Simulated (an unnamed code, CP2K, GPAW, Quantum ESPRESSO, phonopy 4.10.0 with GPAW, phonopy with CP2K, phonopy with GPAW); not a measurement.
## Te2Pb (P-6m2): zone-centre modes from displaced atoms

Wanted: relaxed cell and Γ modes of Te2Pb (P-6m2), from more than one program.

Program: GPAW 26.7.0. Level of theory: DFT LDA, scalar-relativistic, plane waves, GPAW PAW setups (first level). Results are calculated unless marked as measured.

## (1) The starting structure

The cell holds 3 atoms: 1 Pb and 2 Te. Its edges and angles: a = 4.180 Å, b = 4.180 Å, c = 20.000 Å, α = 90.0°, β = 90.0°, γ = 120.0°. Vacuum lies along c.

## (2) A probe with smearing

A cheap run with smearing and empty bands tells whether the crystal has a gap, which sets the smearing width and the k meshes later on.

This step: DFT LDA, scalar-relativistic, plane waves, PAW; PAW set soft_1 (unnamed code).

The input, input.yaml:

```yaml
crystal:
  lattice:
    - [4.18, 0.0, 0.0]
    - [-2.09, 3.61999, 0.0]
    - [0.0, 0.0, 20.0]
  atoms:
    - { symbol: Pb, position: [0.333333, 0.666667, 0.5] }
    - { symbol: Te, position: [0.666667, 0.333333, 0.59] }
    - { symbol: Te, position: [0.666667, 0.333333, 0.41] }
kpoints:
  mp_grid: { grid: [6, 6, 1] }
hamiltonian:
  xc: lda
  pseudopotentials: { kind: paw, paw: { folder: soft_1 }, xc_functional: pbe }
scf:
  occupations: { method: gaussian, width: 0.1 }
output:
  forces: true
  stress: true
  eigenvalues: true
```

On the command line:

```console
$ dft run input.yaml --threads 2 --pin off --max-ram 5120MiB --backend cpu --events-out ev --progress --plain --runs-dir out
```

Numbers of over 12 decimals in the logs are rounded to 6 here.

The log of the run:

```text
Warning: the atoms were moved onto the symmetric positions of the space group found under crystal.symmetry.tolerance 1.0e-5 (fractional; no operation is sought that the atoms, as they stand in a round, miss by more than twice it, and no atom is moved by as much as it), and the run uses the moved positions. Before a round's move an operation carried an atom to 5.57e-6 Å from where it should land, the largest such dist [...]
Engine: dft, aarch64-unknown-linux-gnu
Pseudopotentials: kind: paw
Pseudopotential: Pb, paw, valence charge 14, recommended cutoff 420 eV (normal), soft_1/Pb.paw
Pseudopotential: Te, paw, valence charge 16, recommended cutoff 420 eV (normal), soft_1/Te.paw
Functional definition: SPW92
  exchange = slater_x
  correlation = pw_c
Crystal: 3 atoms, lattice volume = 302.631 Å³
Basis set: ecut = 420 eV, 5869 PW (Γ)
[...]
E_smearing   = -0.045385  (= −TS)
  E_closure    = -0.000000  (closes the sum)
  Σ components = -25257.380009   (vs F -25257.380009, Δ=0.00e0)
--- Forces (eV/Å), atoms counted from 1 ---
  atom   1  Pb     0.00000000     0.00000000     0.00000000
  atom   2  Te    -0.00000000    -0.00000000     0.92042724
  atom   3  Te     0.00000000    -0.00000000    -0.92042724
  max |Σ_I F_I| component: 1.85e-17 eV/Å
--- Stress (GPa, compression-positive) ---
        0.003382       0.000000       0.000000
        0.000000       0.003382       0.000000
        0.000000       0.000000       1.754743
  P = ⅓ Tr σ = 0.5872 GPa (5.872 kbar)
--- Band table (eV; the first three rows and the last of 7) ---
  k-point 0: bands = [... 19 lower, -1.7082, -1.7082, -1.4688, -0.7069, -0.7069, 2.2089, 2.2207, 2.2207, ... 1 higher]
  k-point 1: bands = [... 19 lower, -2.4107, -2.1761, -1.6234, -0.8828, -0.5577, 1.8758, 2.7736, 3.1224, ... 1 higher]
  k-point 2: bands = [... 19 lower, -3.8290, -2.8596, -1.3274, -1.2524, -1.1925, 1.7120, 2.7875, 3.2950, ... 1 higher]
  k-point 6: bands = [... 19 lower, -4.2132, -3.8841, -2.8088, -0.8430, -0.8375, 1.4477, 3.9705, 4.4139, ... 1 higher]
[key lines of the parts left out:]
SCF converged after 9 iterations
Free energy (F): -25257.380009 eV
Fermi energy:    -0.972946 eV
```

Wall time 3.2 s (2 threads of Arm Neoverse V1, shared host); peak memory 0.41 GiB; 6.2 s of CPU time.

Numbers from this step:

* gap on the k-mesh: 0 eV
* area per atom: 5.044 Å²

No gap opens on this mesh, so smearing is kept.

## (3) Relaxing the cell, Quantum ESPRESSO LDA

A level has its own equilibrium cell, which is sought here; levels that aren't relaxed below take the first one's cell. Plane waves with JTH PAW potentials: the basis doesn't move with the atoms and converges with the cutoff.

This step: DFT LDA, scalar-relativistic, plane waves, JTH PAW pseudopotentials (Quantum ESPRESSO 7.5).

The input, relax.py:

```python
import os
import numpy as np
from ase.io import read, write
from ase.calculators.espresso import Espresso, EspressoProfile
from ase.constraints import FixSymmetry
from ase.optimize import BFGS
from ase.filters import FrechetCellFilter

def calculator(label):
    return Espresso(profile=EspressoProfile(command='mpirun -n 2 pw.x -nk 2', pseudo_dir=os.path.abspath('pseudo')), directory=label,
                    pseudopotentials={'Pb': 'Pb.upf', 'Te': 'Te.upf'}, kpts=(12, 12, 1),
                    input_data=dict(ecutwfc=54.0, ecutrho=270.0, occupations='smearing', smearing='fd', degauss=0.00735, conv_thr=1e-10,
                                    mixing_beta=0.7, electron_maxstep=200, tprnfor=True, tstress=True))

atoms = read('POSCAR')
atoms.set_constraint(FixSymmetry(atoms, symprec=1e-3))
atoms.calc = calculator('relax')
opt = BFGS(FrechetCellFilter(atoms, mask=[1, 1, 0, 0, 0, 1]), trajectory='relax.traj')
if not opt.run(fmax=0.002, steps=80):
    raise RuntimeError('relaxation not converged')
print('cell', atoms.cell.cellpar().round(4), 'volume per atom', round(atoms.get_volume() / len(atoms), 4))
```

The input, POSCAR:

```
Pb Te
 1.0000000000000000
     4.1799999999999997    0.0000000000000000    0.0000000000000000
    -2.0899999999999999    3.6199900000000000    0.0000000000000000
     0.0000000000000000    0.0000000000000000   20.0000000000000000
 Pb  Te 
   1   2
Direct
  0.3333330000000000  0.6666670000000000  0.5000000000000000
  0.6666670000000000  0.3333330000000000  0.5900000000000000
  0.6666670000000000  0.3333330000000000  0.4100000000000000
```

On the command line:

```console
$ python relax.py
```

The log of the run:

```text

```

Hardware: 2 MPI ranks.

The run was cut off at its time limit.

The time allotted to this level ran out, so this level gives no phonons.

## (4) Relaxing the atoms, GPAW LDA

The cell is kept, and the atoms are brought to rest at this level, so that the force constants belong to its own geometry. Plane waves don't move with the atoms and converge with the cutoff; the PAW setups add fixed atomic parts.

This step: DFT LDA, scalar-relativistic, plane waves, GPAW PAW setups (GPAW 26.7.0).

The input, relax.py:

```python
import os
import numpy as np
from ase.io import read, write
from gpaw import GPAW, PW, FermiDirac
from ase.constraints import FixSymmetry
from ase.optimize import BFGS

def calculator(label):
    return GPAW(mode=PW(500), xc='LDA', kpts={'size': (12, 12, 1), 'gamma': True}, occupations=FermiDirac(0.1),
                convergence={'forces': 1e-4, 'density': 1e-7}, maxiter=200, txt=label + '.txt')

atoms = read('POSCAR')
atoms.set_constraint(FixSymmetry(atoms, symprec=1e-3))
atoms.calc = calculator('relax')
opt = BFGS(atoms, trajectory='relax.traj')
if not opt.run(fmax=0.002, steps=80):
    raise RuntimeError('relaxation not converged')
print('cell', atoms.cell.cellpar().round(4), 'volume per atom', round(atoms.get_volume() / len(atoms), 4))
```

POSCAR is that of step 3.

On the command line:

```console
$ mpirun -n 2 gpaw python relax.py
```

The log of the run:

```text
[clock times left out]
Step          Energy          fmax
BFGS:    0      -11.051764        0.893487
BFGS:    1      -11.073646        0.820723
BFGS:    2      -11.198770        0.085908
BFGS:    3      -11.200479        0.016269
BFGS:    4      -11.200545        0.000561
cell [  4.18   4.18  20.    90.    90.   120.  ] volume per atom 100.877
cell [  4.18   4.18  20.    90.    90.   120.  ] volume per atom 100.877
```

Relaxation path:

```csv
step,energy less that of the first step (eV),largest force (eV/Å)
1,0.0000,0.8935
2,-0.0219,0.8207
3,-0.1470,0.0859
4,-0.1487,0.0163
5,-0.1488,0.0006
```

The atoms that moved most (Å):

```csv
atom,dx,dy,dz,length
Te2,0.000,0.000,0.177,0.177
Te3,0.000,0.000,-0.177,0.177
```

The relaxed structure:

```xyz
3
Lattice="4.1800 0.0000 0.0000 -2.0900 3.6200 0.0000 0.0000 0.0000 20.0000" Properties=species:S:1:pos:R:3
Pb    0.0000    2.4133   10.0000
Te    2.0900    1.2067   11.9775
Te    2.0900    1.2067    8.0225
```

The free energy falls by 49.6 meV an atom, and the optimiser's largest gradient ends at 5.6e-4 eV/Å.

## (5) Forces on displaced atoms, GPAW LDA

At the zone centre all cells move alike, so single atoms of the unit cell are moved, by 0.03 Å along the few directions that symmetry leaves unlike. In this tall cell the chosen directions point almost along c, so the in-plane shifts are only some thousandths of an Å and the in-plane and shear modes carry more noise.

The input, forces.py:

```python
import os
import numpy as np
from ase.io import read, write
from gpaw import GPAW, PW, FermiDirac
from glob import glob
from ase.parallel import parprint, world

def calculator(label):
    return GPAW(mode=PW(500), xc='LDA', kpts={'size': (12, 12, 1), 'gamma': True}, occupations=FermiDirac(0.1),
                convergence={'forces': 1e-4, 'density': 1e-7}, maxiter=200, txt=label + '.txt')

forces = []
for name in sorted(glob('POSCAR-*')):
    atoms = read(name, format='vasp')
    atoms.calc = calculator(name.replace('POSCAR', 'disp'))
    forces.append(atoms.get_forces())
    parprint(name, 'energy', round(atoms.get_potential_energy(), 6), 'eV  largest force', round(float(abs(forces[-1]).max()), 5), 'eV/A', flush=True)
if world.rank == 0:
    np.save('forces.npy', np.array(forces))
```

The input, POSCAR:

```
Pb Te
 1.0000000000000000
     4.1800016653231076    0.0000000000000000    0.0000000000000000
    -2.0900008076615531    3.6199876444648260    0.0000000000000000
     0.0000000000000000    0.0000000000000000   20.0000000000000000
 Pb  Te 
   1   2
Direct
  0.3333333333333334  0.6666666666666667  0.5000000000000000
  0.6666666666666666  0.3333333333333334  0.5988748000000000
  0.6666666666666666  0.3333333333333334  0.4011252000000000
```

The input, displace.py:

```python
import phonopy
from phonopy.interface.calculator import read_crystal_structure, write_supercells_with_displacements

cell, info = read_crystal_structure('POSCAR', interface_mode='vasp')
ph = phonopy.Phonopy(cell, supercell_matrix=[1, 1, 1], primitive_matrix='P')
ph.generate_displacements(distance=0.03)
write_supercells_with_displacements('vasp', ph.supercell, ph.supercells_with_displacements)
ph.save('phonopy_disp.yaml')
print(len(ph.supercells_with_displacements), 'displaced supercells of', len(ph.supercell), 'atoms')
```

On the command line:

```console
$ python displace.py
$ mpirun -n 2 gpaw python forces.py
```

The log of the run:

```text
POSCAR-001 energy -11.121242 eV  largest force 0.07253 eV/A
POSCAR-002 energy -11.122005 eV  largest force 0.0717 eV/A
POSCAR-003 energy -11.120412 eV  largest force 0.08137 eV/A
```

Hardware: 2 MPI ranks.

Worked out from the results:

| Item | Value |
| --- | --- |
| net force left over, by displaced cell | 3.40e-4, 1.00e-5, 0 eV/Å |

The largest force components lie between 0.072 and 0.081 eV/Å.

## (6) From forces to phonons, GPAW LDA

Forces over shifts give the constants, symmetry fills in the rest, and the drift of the forces is removed so that the acoustic modes vanish at Γ.

The input, phonons.py:

```python
import numpy as np
import phonopy

ph = phonopy.load('phonopy_disp.yaml', produce_fc=False, is_nac=False)
f = np.load('forces.npy')
ph.forces = f - f.mean(axis=1, keepdims=True)
ph.produce_force_constants()
ph.symmetrize_force_constants()
ph.run_qpoints([[0, 0, 0]])
print('THz', np.round(ph.qpoints.frequencies[0], 3))
ph.set_irreps([0, 0, 0], degeneracy_tolerance=0.05)
ph.show_irreps()
```

On the command line:

```console
$ python phonons.py
```

The log of the run:

```text
THz [-0.846 -0.846 -0.    -0.     0.     2.301  2.356  2.356  2.758]

-------------------------------
  Irreducible representations
-------------------------------
q-point: [0. 0. 0.]
Point group: -6m2
Point group at q-point: -6m2

Original rotation matrices:

     1         2         3         4         5         6
 --------  --------  --------  --------  --------  --------
  1  0  0  -1  1  0   0 -1  0   1  0  0  -1  1  0   0 -1  0
  0  1  0  -1  0  0   1 -1  0   0  1  0  -1  0  0   1 -1  0
  0  0  1   0  0 -1   0  0  1   0  0 -1   0  0  1   0  0 -1

     7         8         9        10        11        12
 --------  --------  --------  --------  --------  --------
  0 -1  0   1  0  0  -1  1  0   0 -1  0   1  0  0  -1  1  0
 -1  0  0   1 -1  0   0  1  0  -1  0  0   1 -1  0   0  1  0
  0  0 -1   0  0  1   0  0 -1   0  0  1   0  0 -1   0  0  1

Transformation matrix:

 1.000  0.000  0.000
 0.000  1.000  0.000
 0.000  0.000  1.000

Rotation matrices after transformation matrix:

     E        S3        C3        sgh       C3        S3
 --------  --------  --------  --------  --------  --------
  1  0  0  -1  1  0   0 -1  0   1  0  0  -1  1  0   0 -1  0
  0  1  0  -1  0  0   1 -1  0   0  1  0  -1  0  0   1 -1  0
  0  0  1   0  0 -1   0  0  1   0  0 -1   0  0  1   0  0 -1

    C'2       sgv       C'2       sgv       C'2       sgv
 --------  --------  --------  --------  --------  --------
  0 -1  0   1  0  0  -1  1  0   0 -1  0   1  0  0  -1  1  0
 -1  0  0   1 -1  0   0  1  0  -1  0  0   1 -1  0   0  1  0
  0  0 -1   0  0  1   0  0 -1   0  0  1   0  0 -1   0  0  1

Character table:

  1 (  -0.846): E''
    ( 2,   0.0) ( 1,   0.0) ( 1, 180.0) ( 2, 180.0) ( 1, 180.0) ( 1,   0.0)
    ( 0,   0.0) ( 0,   0.0) ( 0,   0.0) ( 0,   0.0) ( 0,   0.0) ( 0,   0.0)

  3 (  -0.000): Not found. Try adjusting tolerance value in IRREPS.
    ( 3,   0.0) ( 2, 180.0) ( 0,   0.0) ( 1,   0.0) ( 0,   0.0) ( 2, 180.0)
    ( 1, 180.0) ( 1,   0.0) ( 1, 180.0) ( 1,   0.0) ( 1, 180.0) ( 1,   0.0)

  6 (   2.301): A2''
    ( 1,   0.0) ( 1, 180.0) ( 1,   0.0) ( 1, 180.0) ( 1,   0.0) ( 1, 180.0)
    ( 1, 180.0) ( 1,   0.0) ( 1, 180.0) ( 1,   0.0) ( 1, 180.0) ( 1,   0.0)

  7 (   2.356): E'
    ( 2,   0.0) ( 1, 180.0) ( 1, 180.0) ( 2,   0.0) ( 1, 180.0) ( 1, 180.0)
    ( 0,   0.0) ( 0,   0.0) ( 0,   0.0) ( 0,   0.0) ( 0,   0.0) ( 0,   0.0)

  9 (   2.758): A1'
    ( 1,   0.0) ( 1,   0.0) ( 1,   0.0) ( 1,   0.0) ( 1,   0.0) ( 1,   0.0)
    ( 1,   0.0) ( 1,   0.0) ( 1,   0.0) ( 1,   0.0) ( 1,   0.0) ( 1,   0.0)
```

Worked out from the results:

```yaml
highest_optical_zone_centre_mode_no_lo_to_term: 91.99 cm⁻¹
lowest_optical_zone_centre_mode: -28.22 cm⁻¹
```

No LO-TO term; unit eigenvectors of the mass-weighted matrix. Modes at Γ, with each element's share of the kinetic energy (negative means imaginary):

```csv
mode,frequency (cm⁻¹),Pb %,Te %
1,-28.2,0,100
2,-28.2,0,100
3,0.0,45,55
4,0.0,45,55
5,0.0,45,55
6,76.7,55,45
7,78.6,55,45
8,78.6,55,45
9,92.0,0,100
```

Displacements in mode 1 (-28.2 cm⁻¹), the largest set to 1:
```
Pb1  0.00  0.00  0.00
Te2  1.00 -0.27  0.00
Te3 -1.00  0.27  0.00
```

Displacements in mode 8 (78.6 cm⁻¹), the largest set to 1:
```
Pb1  1.00 -0.27  0.00
Te2 -0.81  0.22  0.00
Te3 -0.81  0.22  0.00
```

The lowest optical mode at Γ is imaginary, 28i cm⁻¹.

## (7) Atoms to rest in the given cell, CP2K LDA DZVP-MOLOPT-SR-GTH

The cell is kept, and the atoms are brought to rest at this level, so that the force constants belong to its own geometry. Gaussian orbitals (DZVP-MOLOPT-SR-GTH) carry the states and a plane-wave grid the density; both limit the forces.

This step: DFT LDA, Gaussian and plane waves, DZVP-MOLOPT-SR-GTH basis, GTH pseudopotentials (CP2K 2026.2).

The input, relax.py:

```python
import os
import numpy as np
from ase.io import read, write
from ase.units import Rydberg
from ase.calculators.cp2k import CP2K
from ase.constraints import FixSymmetry
from ase.optimize import BFGS

INP = '''&FORCE_EVAL
 &DFT
  &XC
   &XC_FUNCTIONAL PADE
   &END
  &END
  &MGRID
   REL_CUTOFF 60
  &END
  &QS
   EPS_DEFAULT 1E-12
  &END
  &KPOINTS
   SCHEME MONKHORST-PACK 12 12 1
   GAMMA_CENTERED T
  &END
  &SCF
   EPS_SCF 2E-8
   SCF_GUESS ATOMIC
   ADDED_MOS 8
   &DIAGONALIZATION
   &END
   &MIXING
    METHOD BROYDEN_MIXING
    ALPHA 0.2
    NBUFFER 10
   &END
   &SMEAR
    METHOD FERMI_DIRAC
    ELECTRONIC_TEMPERATURE 1160
   &END
  &END
 &END
&END'''

def calculator(label):
    return CP2K(command='mpirun -n 2 cp2k.psmp -s', label=label, xc=None, basis_set='DZVP-MOLOPT-SR-GTH', basis_set_file='BASIS_MOLOPT',
                potential_file='GTH_POTENTIALS', pseudo_potential='GTH-PADE', cutoff=800 * Rydberg, max_scf=200,
                stress_tensor=False, print_level='MEDIUM', inp=INP)

atoms = read('POSCAR')
atoms.set_constraint(FixSymmetry(atoms, symprec=1e-3))
atoms.calc = calculator('relax')
opt = BFGS(atoms, trajectory='relax.traj')
if not opt.run(fmax=0.002, steps=80):
    raise RuntimeError('relaxation not converged')
print('cell', atoms.cell.cellpar().round(4), 'volume per atom', round(atoms.get_volume() / len(atoms), 4))
```

POSCAR is that of step 5.

On the command line:

```console
$ python relax.py
```

The log of the run:

```text
[clock times left out]
Step          Energy          fmax
BFGS:    0     -546.285789        0.013681
BFGS:    1     -546.285794        0.012876
BFGS:    2     -546.285834        0.000080
cell [  4.18   4.18  20.    90.    90.   120.  ] volume per atom 100.877
```

The job ended (2 MPI ranks).

Hardly anything moved in the relaxation; the energy changed by under 0.2 meV an atom.

The free energy falls by 0.0 meV an atom, and the optimiser's largest gradient ends at 8.0e-5 eV/Å.

## (8) Displaced cells, CP2K LDA DZVP-MOLOPT-SR-GTH

In this tall cell the chosen directions point almost along c, so the in-plane shifts are only some thousandths of an Å and the in-plane and shear modes carry more noise.

The input, forces.py:

```python
import os
import numpy as np
from ase.io import read, write
from ase.units import Rydberg
from ase.calculators.cp2k import CP2K
from glob import glob

INP = '''&FORCE_EVAL
 &DFT
  &XC
   &XC_FUNCTIONAL PADE
   &END
  &END
  &MGRID
   REL_CUTOFF 60
  &END
  &QS
   EPS_DEFAULT 1E-12
  &END
  &KPOINTS
   SCHEME MONKHORST-PACK 12 12 1
   GAMMA_CENTERED T
  &END
  &SCF
   EPS_SCF 2E-8
   SCF_GUESS ATOMIC
   ADDED_MOS 8
   &DIAGONALIZATION
   &END
   &MIXING
    METHOD BROYDEN_MIXING
    ALPHA 0.2
    NBUFFER 10
   &END
   &SMEAR
    METHOD FERMI_DIRAC
    ELECTRONIC_TEMPERATURE 1160
   &END
  &END
 &END
&END'''

def calculator(label):
    return CP2K(command='mpirun -n 2 cp2k.psmp -s', label=label, xc=None, basis_set='DZVP-MOLOPT-SR-GTH', basis_set_file='BASIS_MOLOPT',
                potential_file='GTH_POTENTIALS', pseudo_potential='GTH-PADE', cutoff=800 * Rydberg, max_scf=200,
                stress_tensor=False, print_level='MEDIUM', inp=INP)

forces = []
for name in sorted(glob('POSCAR-*')):
    atoms = read(name, format='vasp')
    atoms.calc = calculator(name.replace('POSCAR', 'disp'))
    forces.append(atoms.get_forces())
    print(name, 'energy', round(atoms.get_potential_energy(), 6), 'eV  largest force', round(float(abs(forces[-1]).max()), 5), 'eV/A', flush=True)
    atoms.calc.close()
np.save('forces.npy', np.array(forces))
```

The input, POSCAR:

```
Pb Te
 1.0000000000000000
     4.1800016653231076    0.0000000000000000    0.0000000000000000
    -2.0900008076615531    3.6199876444648260    0.0000000000000000
     0.0000000000000000    0.0000000000000000   20.0000000000000000
 Pb  Te 
   1   2
Direct
  0.3333333333333333  0.6666666666666667  0.5000000000000000
  0.6666666666666667  0.3333333333333334  0.5990408000000000
  0.6666666666666667  0.3333333333333334  0.4009592000000001
```

displace.py is that of step 5.

On the command line:

```console
$ python displace.py
$ python forces.py
```

The log of the run:

```text
POSCAR-001 energy -546.284942 eV  largest force 0.05782 eV/A
POSCAR-002 energy -546.284784 eV  largest force 0.06974 eV/A
POSCAR-003 energy -546.284689 eV  largest force 0.07885 eV/A
```

The job ended (2 MPI ranks).

Worked out from the results:

| Property | Result |
| --- | --- |
| net force left over, by displaced cell | 0, 0, 0 eV/Å |

The largest force components lie between 0.058 and 0.079 eV/Å.

(Part 1 of 2 ends here.)

[Host names and launcher messages were left out of these logs when they were recorded.]

[Logs are printed without paths, hosts, clocks, repeated set-up lines and the standing remarks that a program may print on its own settings, such as how far it seeks lower states.]

[Hosts, paths, dates, database ids (printed as entryN), source tags and the programs' standing remarks are cut or masked in the printed files.]
